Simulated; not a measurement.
# How settings change the result for H-capped ZnSe nanowire along [110] (100 atoms), part 2 of 2

Aim: see how far forces and energy of H-capped ZnSe nanowire along [110] (100 atoms) move when the settings change, and what each change costs. A setting counts as converged where the r.m.s. difference of forces stays under 1 % of the r.m.s. force.

Kohn-Sham DFT, PBE, PAW (set soft_2, large core), plane waves.

The cell: 32 Zn, 28 Se and 40 H. Caps of real hydrogen don't mimic the fractional bonds of a polar compound. Beside vacuum, support functions can miss their usual error bounds without a warning.

So far. Step 6 (Accuracy high): Forces differ from the reference by 0.006 meV/Å r.m.s., 0.0011 % of their size, well within a tolerance of 1 %. Step 7 (Small-core PAW): Forces differ from the reference by 1.6 meV/Å r.m.s., 0.32 % of their size.

## Step 9: The reference in detail (continued)

Electrostatic potential energy in the ca plane at fractional y = 0.414, with atoms of Zn and Se and H within 0.2 Å of it. With pseudopotentials it is smooth inside the atoms' cores, unlike the true potential.

Values in eV, 13 rows by 16 columns, each cell a mean:
```
  5   5   5   5   5   5   5   5   5   5   5   5   5   5   5   5
  5   5   5   5   5   5   5   5   5   5   5   5   5   5   5   5
  1 -14  -9 -11 -12  -6 -14  -4   1 -15  -8 -11 -12  -6 -14  -5
  3   2  -7 -22 -25 -12   0   3   3   1  -7 -21 -24 -12   0   3
  1   2   2   2   2   2   2   1   1   2   2   2   2   2   2   1
-47 -30  -3  -1  -1  -1 -11 -42 -46 -31  -4  -1  -1  -1 -14 -43
 -4  -2 -11 -31 -36 -20  -3  -3  -5  -2 -11 -31 -36 -20  -3  -3
  3   3   2   2   1   2   3   3   3   3   2   2   1   2   3   3
-28 -16   0   3   3   2  -9 -27 -29 -15   0   3   3   2  -8 -26
-22 -12 -11 -27 -29 -15  -7 -20 -22 -11 -11 -26 -29 -15  -8 -20
  4   3   0  -6  -7  -1   3   4   4   3   0  -6  -7  -1   3   4
  5   5   5   5   5   5   5   5   5   5   5   5   5   5   5   5
  5   5   5   5   5   5   5   5   5   5   5   5   5   5   5   5
```
Columns run along c (8.0 Å; values clipped at the 3rd and 97th percentile), rows up along a (22.1 Å). Atoms in or near the plane, at fractional coordinates: Zn at (0.24, 0.24), Se at (0.00, 0.31), Zn at (0.75, 0.24), Se at (0.50, 0.31), Zn at (0.25, 0.50), Se at (0.00, 0.56), Zn at (0.75, 0.50), Se at (0.51, 0.56), Zn at (0.25, 0.76), Zn at (0.75, 0.76), H at (0.10, 0.80), H at (0.41, 0.80), H at (0.91, 0.80), H at (0.59, 0.80).

Mean Löwdin charges: H -0.20, Se -0.87, Zn +1.24 e (they miss 1.3 % of the electrons, so they add up to more than the cell's charge). Within 0.4 eV of the Fermi level the largest share is H s (77 % of the projected weight).

## Step 10: Structure statistics

Bonds and neighbours are counted at the geometry of the runs.

Normalised to the volume that the atoms fill. g(r), total and by pair (bins of 0.2 Å):

```
r (Å)  total   H-H  H-Zn  H-Se  Zn-Zn  Zn-Se  Se-Se
 1.30   0.09  0.00  0.00  0.38   0.00   0.00   0.00
 1.50   3.42  4.61  7.29  3.64   0.00   0.00   0.00
 1.70   0.00  0.00  0.00  0.00   0.00   0.00   0.00
 1.90   0.00  0.00  0.00  0.00   0.00   0.00   0.00
 2.10   0.00  0.00  0.00  0.00   0.00   0.00   0.00
 2.30   0.03  0.00  0.00  0.00   0.00   0.16   0.00
 2.50   2.93  1.87  0.00  0.00   0.00  14.69   0.00
 2.70   0.00  0.00  0.00  0.00   0.00   0.00   0.00
 2.90   0.38  0.00  1.50  0.00   0.00   0.00   0.00
 3.10   0.06  0.30  0.06  0.00   0.00   0.00   0.00
 3.30   1.48  0.48  2.07  3.93   0.00   0.00   0.00
 3.50   0.00  0.00  0.00  0.00   0.00   0.00   0.00
 3.70   0.27  1.72  0.00  0.00   0.00   0.00   0.00
 3.90   1.31  1.78  0.00  0.00   5.35   0.00   6.10
 4.10   2.48  2.22  0.30  2.04   8.50   0.00   9.20
 4.30   1.40  0.88  3.27  1.89   0.00   0.00   0.00
 4.50   0.13  0.80  0.00  0.00   0.00   0.00   0.00
 4.70   1.88  0.90  0.00  0.00   0.00   9.71   0.00
 4.90   0.26  0.00  0.90  0.12   0.00   0.00   0.00
 5.10   0.25  0.00  0.61  0.40   0.00   0.00   0.00
 5.30   0.67  0.03  1.65  1.06   0.00   0.00   0.00
 5.50   0.08  0.50  0.00  0.00   0.00   0.00   0.00
 5.70   0.78  1.25  0.00  0.00   3.02   0.00   3.43
 5.90   0.04  0.00  0.16  0.00   0.00   0.00   0.00
 6.10   1.07  0.03  0.39  1.39   0.00   3.65   0.00
 6.30   0.47  0.38  0.59  0.12   0.00   1.31   0.00
 6.50   0.63  0.42  0.73  1.65   0.00   0.00   0.00
 6.70   0.42  0.42  0.97  0.49   0.00   0.00   0.00
```

Bonds by pair of elements; cutoffs follow the first minimum of g(r), held within bounds set by covalent radii, and pairs that aren't listed don't count as bonded:

```
pair A-B  cutoff (Å)  bonds  mean length (Å)  spread (Å)  shortest (Å)  B about A  A about B
    H-Zn        1.96     28             1.55       0.026          1.49        0.7      0.875
    H-Se        1.88     12             1.46       0.034          1.40        0.3      0.429
   Zn-Se        2.93    100             2.46       0.026          2.40       3.12       3.57
```

How many atoms have how many bonded neighbours:

```
element  mean   1   4
      H     1  40   0
     Se     4   0  28
     Zn     4   0  32
```

Bond angles, per cent of each kind in bins of 5°:

```
angle (°)  Zn-Se-Zn  Se-Zn-Se  H-Zn-Se  H-Se-Zn  H-Zn-H
  105–110      75.8      70.0     70.0     66.7    50.0
  110–115      24.2      30.0     30.0     33.3    50.0
```

Bond angles (no mean is given where the spread exceeds 20°):

```
   angle  count  mean (°)  spread (°)
Zn-Se-Zn    132       109         0.9
Se-Zn-Se    120       110           1
 H-Zn-Se     60       109         1.3
 H-Se-Zn     36       110         1.1
  H-Zn-H     12       110         1.2
```

For some of the pairs, g(r) has its first main peak near 1.47 Å (H-H), 1.55 Å (H-Zn), 1.46 Å (H-Se), 4.01 Å (Zn-Zn), 2.46 Å (Zn-Se) and 4.01 Å (Se-Se). With the cutoffs above, all H atoms have 1, all Se atoms have 4 and all Zn atoms have 4 bonded neighbours. The Zn-Se-Zn angle averages 109° with a spread of 0.9°.

A closer look about Se44, which bears the longest force: 8 atoms, nearest first, numbered in the order of the input, with positions taken from that point.

```
atom      x      y      z  distance (Å)  bonds  Löwdin charge (e)     Fx     Fy  Fz (eV/Å)
Se44   0.00   0.00   0.00          0.00      4              -0.60  -0.62  -2.26       0.09
 H88   0.82   1.13   0.04          1.40      1               0.17   1.15   1.58       0.00
Zn39  -1.40  -0.08  -1.99          2.44      4               1.22  -1.10   0.79      -0.08
Zn43  -1.41  -0.03   2.02          2.46      4               1.23  -0.74   0.19      -0.15
Zn59   1.42  -2.06  -0.02          2.51      4               1.25  -0.34   0.23       0.04
 H87  -2.30   1.19   2.00          3.27      1              -0.52  -0.36   0.71      -0.01
 H85  -2.30   1.21  -1.99          3.27      1              -0.52   0.03   0.12      -0.03
Se40  -0.02  -0.06   3.99          3.99      4              -0.60   0.41  -0.60       0.17
```

The column of bonds counts only the pairs H-Zn within 1.96 Å, H-Se within 1.88 Å, Zn-Se within 2.93 Å; other neighbours, such as metal atoms beside each other in a compound, aren't counted, and periodic images can show an atom twice.

## Step 11: What came out

| Quantity | Value |
| --- | --- |
| free energy per atom | -1790.3720 eV/atom |
| r.m.s. force component | 0.5026 eV/Å |
| wall time of the 6 DFT runs | 14 min |

What this shows: Tightening the reference moves its forces by 0.0011 % with the preset high at the same cutoff, within the tolerance. No finished run tests a higher cutoff or a denser k-mesh on its own, so convergence there is open, and in a cell without a clear gap sampling can be the largest error. Of the other numerical variants, support functions low (0.32 %) stays within 1 % of the reference; Γ point alone (29 %) lies over 1 %. Among the changes of functional, dispersion, potentials or spin set against this reference, dispersion D3(BJ)+ATM moves the forces most, by 31 meV/Å r.m.s. (6.2 %). Differences between support functions and plane waves include what basis error the plane-wave run still has.

7 levels are partly filled by over 2 % (on the run's k-points), and the list of levels jumps by 0.80 eV between +0.02 and +0.82 eV: the Fermi level sits among few, sparse states, as at a band edge, among defect levels or in a metal whose levels bunch into shells on a coarse mesh. With the cutoffs above, all H atoms have 1, all Se atoms have 4 and all Zn atoms have 4 bonded neighbours.

Caveats: The geometry was built by rule and isn't relaxed at this level: its force components are 0.50 eV/Å r.m.s.

Measured cost of this study's runs, whether or not they are used above (Zn8H10Se7, 100 atoms, cutoff 420 eV), all on 8 threads of Arm Neoverse V2, shared host:

| run | level | k-mesh | runs | wall time |
| --- | --- | --- | --- | --- |
| SCF and DOS | PBE | 1×1×2 | 3 | 2.7 to 3.2 min each |
| SCF and DOS (altered settings) | PBE | 1×1×1 | 1 | 69 s |
| SCF | PBE, low-accuracy support functions | 1×1×2 | 1 | 2 min |
| SCF and DOS | PBE+D3(BJ) | 1×1×2 | 1 | 2.6 min |

[Logs are printed without paths, hosts, clocks, repeated set-up lines and the standing remarks that a program may print on its own settings, such as how far it seeks lower states.]

[Hosts, paths, dates, database ids (printed as entryN), source tags and the programs' standing remarks are cut or masked in the printed files.]
